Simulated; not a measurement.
# NbInSe3 (model cell, started as cubic perovskite with Nb in the octahedra): phonon inputs changed, part 2 of 2

Aim: a phonon run on NbInSe3 (model cell, started as cubic perovskite with Nb in the octahedra) at the usual settings, then tests of other inputs against it.

DFT PBE, scalar-relativistic, plane waves, PAW; PAW set soft_1.

So far, highest frequency on the path or at a solved wavevector (cm⁻¹): step 3 (phonons on a q mesh) 270.

The structure was built from a prototype and need not be the compound's stable phase.

**4. Test: another q mesh**

The change under test: another q mesh. The response couples k to k + q. Against the base run the input also has a cap on SCF iterations.

Contents of input.yaml:

```yaml
crystal:
  lattice:
    - [5.1035173521, 0.0, 0.0]
    - [0.0, 5.1035173521, 0.0]
    - [0.0, 0.0, 5.1035173521]
  atoms:
    - { symbol: In, position: [0.0, 0.0, 0.0] }
    - { symbol: Nb, position: [0.5, 0.5, 0.5] }
    - { symbol: Se, position: [0.5, 0.5, 0.0] }
    - { symbol: Se, position: [0.5, 0.0, 0.5] }
    - { symbol: Se, position: [0.0, 0.5, 0.5] }
kpoints:
  mp_grid: { grid: [8, 8, 8] }
hamiltonian:
  xc: pbe
  pseudopotentials: { kind: paw, paw: { folder: soft_1 } }
scf:
  occupations: { method: methfessel_paxton, width: 0.2 }
  max_iter: 100
output:
  eigenvalues: true
phonons:
  method: dfpt
  qmesh: [3, 3, 3]
  temperatures: { t_max: 1000, t_step: 50 }
  qpath:
    path:
      - [[0.0, 0.0, 0.0], [0.0, 0.5, 0.0], [0.5, 0.5, 0.0], [0.0, 0.0, 0.0], [0.5, 0.5, 0.5], [0.0, 0.5, 0.0]]
      - [[0.5, 0.5, 0.5], [0.5, 0.5, 0.0]]
    npoints: 10
```

The run is started by

```console
> dft run input.yaml --threads 4 --pin off --max-ram 16384MiB --backend cpu --events-out ev --progress --plain --runs-dir out
```

Numbers of over 12 decimals in the logs are rounded to 6 here.

What it wrote:

```text
Warning: the 8x8x8 k mesh does not hold 26 of the 27 requested q, among them q = (0, 0, 0.333333) of phonons.qmesh (the mesh's divisions times q: (0, 0, 2.666667)), which it misses, and the deck smears. If the converged state has partly filled bands (fractional occupations, or a band filled at one k or k + q and empty at another: a metal; a gapped crystal whose smearing reaches a band edge, as Fermi-Dirac does for a gap under about twenty widths; or one whose k mesh leaves the Fermi level beyond a band edge at some k + q) the run will refuse this, after the SCF or at the pair pass of the first q whose k + q partners show such bands. [rest of the remark cut]
Warning: the 8x8x8 k mesh does not hold 26 of the 27 requested q, among them q = (0, 0, 0.333333) of phonons.qmesh (the mesh's divisions times q: (0, 0, 2.666667)), which it misses. Where each spin channel of the converged state fills one whole number of bands, its own, at every k and k + q (a gapped crystal under scf.occupations.method: fixed, without spin polarisation, is such a state), the run solves such a q all  [...]
zone centre: on kpoints.mp_grid the ground state, and the responses unless they are solved on pairs of k-points, stand on 125 of the mesh's 512 k-points, reduced under 8 symmetry operations, with k and −k counted as one. Each operation leaves every solved displacement unchanged or reverses it
Engine: dft, aarch64-unknown-linux-gnu
Pseudopotentials: kind: paw
Pseudopotential: In, paw, valence charge 13, recommended cutoff 420 eV (normal), soft_1/In.paw
Pseudopotential: Nb, paw, valence charge 13, recommended cutoff 420 eV (normal), soft_1/Nb.paw
Pseudopotential: Se, paw, valence charge 16, recommended cutoff 420 eV (normal), soft_1/Se.paw
Functional definition: PBE
  parameter kappa = 0.804
  parameter beta = 0.066725
  exchange = pbe_x(kappa = kappa, mu = beta*pi^2/3)
  correlation = pbe_c(beta = beta)
Crystal: 5 atoms, lattice volume = 132.926 Å³
Basis set: ecut = 420 eV (smoothed over ±3.0 %; plane waves to 437.0 eV, density to 1747.9 eV), 2777 PW (Γ), exchange–correlation on 72×72×72 points (8 copies of the dense FFT grid, shifted against one another)
Bands: 45, of which v1, the nominal top of the filled ones, is band 37 counted from 1 (36 counted from 0)
Symmetry: 48 space group operations
k-points: 125 of 512 (irreducible under 8 space group operations)
Non-local potential: In, projectors of the file, l = 0: 2, l = 1: 2, l = 2: 2, l = 3: 1
Non-local potential: Nb, projectors of the file, l = 0: 3, l = 1: 2, l = 2: 2, l = 3: 1
Non-local potential: Se, projectors of the file, l = 0: 2, l = 1: 2, l = 2: 3, l = 3: 1
PAW form: soft (Blöchl's): semilocal exchange-correlation on the pseudo side does not see the compensation charge
[...]
eigensolver tolerance schedule: the retry pair's looser diagonalisation over-reported the residual by 263325.40 of it (diagonalisation noise at an unbounded share of the residual, at the tolerance the schedule requests for it); recorded, not acted on — ethr = c·dr2/N_el stays at c = 1.0e-1
[...]
SCF 2 converged in 7 iterations: F = -26559.410761 eV  dr2 = 8.72e-13
phonons: the bands overlap, so this run is a metal and interpolates without the dipole-dipole term. If the crystal is really an insulator or semiconductor, its LO-TO splitting is missing
DFPT response loops at Γ: preconditioner auto → Kerker (q_TF=auto, 2.475 Å⁻¹) (partly filled bands, converged f_vac=0.025); β = 1.00, the filter's whole step (`scf.mixing.beta` (0.50) is not read by the response loops under this deck's `scf.mixing.preconditioner`; to damp them name `kerker` or `kerker_dos`, under which they read `scf.mixing.beta`, and type it under 1.00, their step now; both keys bind the ground state too); Broyden in place of MSR1
Step failed. What follows is not a result of the run: it is the report of the last solve that finished, which converged after 14 SCF iterations.
Free energy (F): -26559.410761 eV
Harris-Foulkes:  -26559.410761 eV  (|F-HF|=0.00e0)
Internal energy: -26559.392468 eV  (E = F + TS)
E sigma→0 (E₀):  -26559.406188 eV
Entropy (-TS):   -0.018294 eV (-3.659 meV/atom)
Fermi energy:    8.182792 eV
Step filling:    the computed levels leave a gap of 0.0027 eV = 0.0 smearing widths at the electron count; against every level under it full and every level over it empty, smearing changes F+E_penalty+E_count by -10.351 meV and its σ→0 estimate by -5.778 meV
--- Per-component energies (eV) ---
  E_band       = -1388.958980
  E_kinetic    = 914.682190
  E_local      = -10500.516124  (includes V_loc(G=0)·N_el)
  E_nonlocal   = -642.992938
  E_hartree    = 5174.305528
  E_xc         = -563.763004
  E_vxc        = -560.144085  (∫ρ·V_xc dr)
  E_paw        = -13674.906521  (= ΣΔE_a)
  E_vpaw       = -948.598322  (= ΣTr[D̂ρ^β])
  E_aug_tail   = -0.000657  (compensation charges beyond the density's cutoff)
  E_ewald      = -7266.200941
  E_smearing   = -0.018294  (= −TS)
  E_closure    = 0.000000  (closes the sum)
  Σ components = -26559.410761   (vs F -26559.410761, Δ=0.00e0)
--- Band table (eV; the first three rows and the last of 125) ---
  k-point 0: bands = [... 33 lower, 7.0287, 7.4426, 7.4426, 7.4426, 7.5367, 7.5367, 7.5367, 9.2094, ... 4 higher]
  k-point 1: bands = [... 33 lower, 6.9571, 7.1076, 7.3820, 7.3820, 7.4473, 8.1460, 8.1460, 9.2126, ... 4 higher]
  k-point 2: bands = [... 33 lower, 6.7964, 7.0921, 7.4263, 7.4263, 7.4586, 8.8753, 8.8753, 9.2191, ... 4 higher]
  k-point 124: bands = [... 33 lower, 4.5712, 8.3982, 8.3982, 8.3982, 9.5002, 9.5002, 9.5002, 13.5451, ... 4 higher]
End of that report.
Error: the 8x8x8 k mesh cannot serve 26 of the 27 requested q, among them q = (0, 0, 0.333333) of phonons.qmesh (the mesh's divisions times q: (0, 0, 2.666667)), which it misses, and this state has partly filled bands (fractional occupations, or a band filled at one k or k + q and empty at another: a metal; a gapped crystal whose smearing reaches a band edge, as Fermi-Dirac does for a gap under about twenty widths; or one whose k mesh leaves the Fermi level beyond a band edge at some k + q). For such a state the DFPT dynamical matrix is right only where every k + q is again a mesh point; [rest of the remark cut]
```

Run time: 24 s. Hardware: 4 threads of Arm Neoverse V2, shared host; peak memory 1.6 GiB.

The run ended with an error after its SCF cycle had converged; no result of it is taken.

The fault put into the input: a q mesh that the k mesh doesn't hold.

**5. Test: response accuracy low**

The change under test: response accuracy low. The key sets when the response loops end.

Edit input.yaml of step 4 so:

```diff
@@ -18,3 +18,2 @@
   occupations: { method: methfessel_paxton, width: 0.2 }
-  max_iter: 100
 output:
@@ -23,3 +22,3 @@
   method: dfpt
-  qmesh: [3, 3, 3]
+  qmesh: [2, 2, 2]
   temperatures: { t_max: 1000, t_step: 50 }
@@ -30 +29,2 @@
     npoints: 10
+  response_accuracy: low
```

What it wrote:

```text
Engine: dft, aarch64-unknown-linux-gnu
Pseudopotentials: kind: paw
Pseudopotential: In, paw, valence charge 13, recommended cutoff 420 eV (normal), soft_1/In.paw
Pseudopotential: Nb, paw, valence charge 13, recommended cutoff 420 eV (normal), soft_1/Nb.paw
Pseudopotential: Se, paw, valence charge 16, recommended cutoff 420 eV (normal), soft_1/Se.paw
Functional definition: PBE
  parameter kappa = 0.804
  parameter beta = 0.066725
  exchange = pbe_x(kappa = kappa, mu = beta*pi^2/3)
  correlation = pbe_c(beta = beta)
Crystal: 5 atoms, lattice volume = 132.926 Å³
Basis set: ecut = 420 eV, 2553 PW (Γ), exchange–correlation on 72×72×72 points (8 copies of the dense FFT grid, shifted against one another)
Bands: 45, of which v1, the nominal top of the filled ones, is band 37 counted from 1 (36 counted from 0)
Symmetry: 48 space group operations
k-points: 35 of 512
Non-local potential: In, projectors of the file, l = 0: 2, l = 1: 2, l = 2: 2, l = 3: 1
Non-local potential: Nb, projectors of the file, l = 0: 3, l = 1: 2, l = 2: 2, l = 3: 1
Non-local potential: Se, projectors of the file, l = 0: 2, l = 1: 2, l = 2: 3, l = 3: 1
PAW form: soft (Blöchl's): semilocal exchange-correlation on the pseudo side does not see the compensation charge
PAW one-centre angular grid: In, 590 points (default); XC on 64 Gauss nodes
PAW one-centre angular grid: Nb, 590 points (default); XC on 64 Gauss nodes
PAW one-centre angular grid: Se, 590 points (default); XC on 64 Gauss nodes
Initial density: superposition of atomic densities (chi_scale 0.1, normalization cell, long waves kept (reshape's long-wave potential 0.00 eV rms))
Initial wavefunctions: pseudopotential atomic-orbital guess
Functional: x = pbe(κ = 0.804, μ = 0.219515), c = pbe(β = 0.066725)
SCF iter   1: F=—  HF=-26559.910924 eV  |F-HF|=—  |Δ(HF+E_count)|=         —  Δρ=3.38e-2  dr2=1.31e0  ethr=3.10e-3  ⟨swp⟩=6.5  Hψ=5560  notcnv=0
preconditioner: auto → Kerker (q_TF=auto, 2.475 Å⁻¹)  [metal: Δε(μ)=0.018 eV  Ē_g=10.519 eV  σ=0.200 eV  W_gap=0.07  n_scr=32 (ndim 8)  ℏωp=19.3 eV  f_vac=0.005  D(μ)=4.81/eV (n_scr^D=32)]
SCF iter   2: F=—  HF=-26559.564165 eV  |F-HF|=—  |Δ(HF+E_count)|=   3.47e-1  S|Δr|=    0.00e0  Δρ=1.96e-2  dr2=4.26e-1  ethr=1.77e-3  ⟨swp⟩=2.0  Hψ=2695  notcnv=0  defer=47
SCF iter   3: F=—  HF=-26559.414919 eV  |F-HF|=—  |Δ(HF+E_count)|=   1.49e-1  S|Δr|=    0.00e0  Δρ=4.71e-3  dr2=3.48e-2  ethr=5.76e-4  ⟨swp⟩=2.0  Hψ=2387  notcnv=0  defer=47
SCF iter   4: F=—  HF=-26559.410701 eV  |F-HF|=—  |Δ(HF+E_count)|=   4.22e-3  S|Δr|=    0.00e0  Δρ=1.73e-3  dr2=6.67e-3  ethr=4.71e-5  ⟨swp⟩=2.0  Hψ=2796  notcnv=0  defer=47
SCF iter   5: F=—  HF=-26559.410209 eV  |F-HF|=—  |Δ(HF+E_count)|=   4.91e-4  S|Δr|=    0.00e0  Δρ=7.13e-4  dr2=1.16e-3  ethr=9.02e-6  ⟨swp⟩=2.2  Hψ=2558  notcnv=0  defer=47
SCF iter   6: F=—  HF=-26559.410597 eV  |F-HF|=—  |Δ(HF+E_count)|=   3.88e-4  S|Δr|=    0.00e0  Δρ=3.00e-4  dr2=2.86e-4  ethr=1.57e-6  ⟨swp⟩=2.1  Hψ=1917  notcnv=0  defer=47
SCF iter   7: F=—  HF=-26559.410768 eV  |F-HF|=—  |Δ(HF+E_count)|=   1.71e-4  S|Δr|=    0.00e0  Δρ=8.27e-5  dr2=1.92e-5  ethr=3.86e-7  ⟨swp⟩=2.0  Hψ=2163  notcnv=0  defer=47
SCF iter   8: F=—  HF=-26559.410781 eV  |F-HF|=—  |Δ(HF+E_count)|=   1.24e-5  S|Δr|=    0.00e0  Δρ=2.35e-5  dr2=1.59e-6  ethr=2.59e-8  ⟨swp⟩=2.3  Hψ=2282  notcnv=0  defer=47
SCF iter   9: F=—  HF=-26559.410781 eV  |F-HF|=—  |Δ(HF+E_count)|=   5.19e-7  S|Δr|=    0.00e0  Δρ=7.92e-6  dr2=1.59e-7  ethr=2.15e-9  ⟨swp⟩=2.2  Hψ=2869  notcnv=0  defer=49
SCF iter  10: F=—  HF=-26559.410781 eV  |F-HF|=—  |Δ(HF+E_count)|=   2.82e-8  S|Δr|=    0.00e0  Δρ=2.20e-6  dr2=1.38e-8  ethr=2.14e-10  ⟨swp⟩=2.0  Hψ=2793  notcnv=0  defer=49
SCF iter  11: F=—  HF=-26559.410781 eV  |F-HF|=—  |Δ(HF+E_count)|=   4.64e-9  S|Δr|=    0.00e0  Δρ=7.72e-7  dr2=1.42e-9  ethr=1.86e-11  ⟨swp⟩=2.0  Hψ=2791  notcnv=0  defer=49
SCF iter  12: F=—  HF=-26559.410781 eV  |F-HF|=—  |Δ(HF+E_count)|=  8.66e-10  S|Δr|=    0.00e0  Δρ=2.67e-7  dr2=1.49e-10  ethr=1.92e-12  ⟨swp⟩=2.0  Hψ=1848  notcnv=0  defer=49
SCF iter  13: F=-26559.410781 eV  HF=-26559.410781 eV  |F-HF|=3.64e-12  |Δ(HF+E_count)|=  1.16e-10  S|Δr|=    0.00e0  Δρ=6.24e-8  dr2=5.70e-12  ethr=1.00e-12  ⟨swp⟩=9.8  Hψ=8680  notcnv=0
SCF 1 converged in 13 iterations: F = -26559.410781 eV  dr2 = 5.70e-12
[...]
eigensolver tolerance schedule: the retry pair's looser diagonalisation over-reported the residual by 169418.90 of it (diagonalisation noise at an unbounded share of the residual, at the tolerance the schedule requests for it); recorded, not acted on — ethr = c·dr2/N_el stays at c = 1.0e-1
[...]
SCF 2 converged in 5 iterations: F = -26559.410781 eV  dr2 = 2.58e-12
phonons: the bands overlap, so this run is a metal and interpolates without the dipole-dipole term. If the crystal is really an insulator or semiconductor, its LO-TO splitting is missing
NSCF: frozen V_eff on 35 k-points
NSCF: frozen V_eff on 125 k-points
DFPT response loops at q = (0, 0, 0) (fractional): preconditioner auto → Kerker (q_TF=auto, 2.475 Å⁻¹) (partly filled bands, converged f_vac=0.025); β = 1.00, the filter's whole step (`scf.mixing.beta` (0.50) is not read by the response loops under this deck's `scf.mixing.preconditioner`; to damp them name `kerker` or `kerker_dos`, under which they read `scf.mixing.beta`, and type it under 1.00, their step now; both keys bind the ground state too); Broyden in place of MSR1
NSCF: frozen V_eff on 250 k-points
DFPT response loops at q = (0, 0, -0.5) (fractional): mixed as the last ones told, above
NSCF: frozen V_eff on 250 k-points
DFPT response loops at q = (0, -0.5, -0.5) (fractional): mixed as the last ones told, above
```

Elapsed: 4.6 min, on 4 threads; peak memory 2.1 GiB.

The run was cut off at the time limit after its SCF cycle had converged; no result of it is taken.

The program's message: “Warning:”

**6. Outcome**

```json
{
 "highest optical mode at the zone centre (no LO-TO term), base": "198 cm⁻¹",
 "lowest optical zone-centre mode, base": "-32.7 cm⁻¹"
}
```

**Reading.** With another q mesh the run ended with an error: a q mesh that the k mesh doesn't hold. With response accuracy low the run was stopped at its time limit after 275 s, which says nothing on the setting. The base run itself has imaginary modes: it ran to its end, but the structure is not a minimum. With no gap, or one that is small against the smearing, the frequencies hang on the k mesh and the smearing, most of all near Kohn anomalies. The starting cell was built on a prototype and not taken from a measurement, so the phase need not exist. These are harmonic frequencies at zero temperature: anharmonic shifts, linewidths and thermal expansion are left out.

[Logs are printed without paths, hosts, clocks, repeated set-up lines and the standing remarks that a program may print on its own settings, such as how far it seeks lower states.]

[Hosts, paths, dates, database ids (printed as entryN), source tags and the programs' standing remarks are cut or masked in the printed files.]
